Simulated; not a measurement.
# Calculated records

## Gaps and forces of random alloy of the tetragonal HfO2 with Si on Hf sites line, x = 0.1875 (96 atoms) up the ladder of functionals

The cell holds 96 atoms: 26 Hf, 64 O and 6 Si. Its edges and angles: a = 10.020 Å, b = 10.020 Å, c = 10.322 Å, α = 90.0°, β = 90.0°, γ = 90.0°. It derives from HfO2 (tetragonal HfO2 with Si on Hf sites) and SiO2, repeated 2×2×2. tetragonal HfO2 with Si on Hf sites: 96 atoms, 6 of 32 Hf sites given to Si at random, cell and internal coordinates interpolated linearly between the end members (Vegard's rule); not relaxed, displaced by a Gaussian of 0.02 A. Lattice constants are starting values near those of PBE.

- method: Kohn-Sham DFT, PBE, PAW (set soft_2), plane waves (and 4 further levels or steps)
- program: unnamed code
- settings of one run: cutoff 420 eV, 1×1×1 k-mesh, fixed occupations, threads 4, repeats 1×1×1, PAW set soft 2
- cost: 5 runs, 17 min in all on 4 threads of Arm Neoverse V1, shared host (the runs of this entry)
- notes: One k-point samples the zone, so gaps and level spacings can miss the band edges. The geometry was built by rule, was displaced at random and isn’t relaxed at this level: its force components are 0.97 eV/Å r.m.s. The host structure and its lattice constant were typed by rule, without a check against the phase diagram. Spin–orbit coupling is left out, which matters for the levels of the heavy elements.
- free energy per atom: -4677.2199 eV/atom
- density: 9.345 g/cm³
- pressure: 2.467 GPa
- r.m.s. force component: 0.9733 eV/Å
- spacing of highest filled and lowest empty level: 2.445 eV
- wall time of the 5 DFT runs: 17 min

In order of size, the gap is 2.36 eV (LDA), 2.42 eV (PBEsol), 2.44 eV (PBE), 2.98 eV (r2SCAN) and 3.90 eV (HSE06). Among the changes of functional, dispersion, potentials or spin set against this reference, functional HSE06 moves the forces most, by 117 meV/Å r.m.s. (12 %).

[Hosts, paths, dates, database ids (printed as entryN), source tags and the programs' standing remarks are cut or masked in the printed files.]
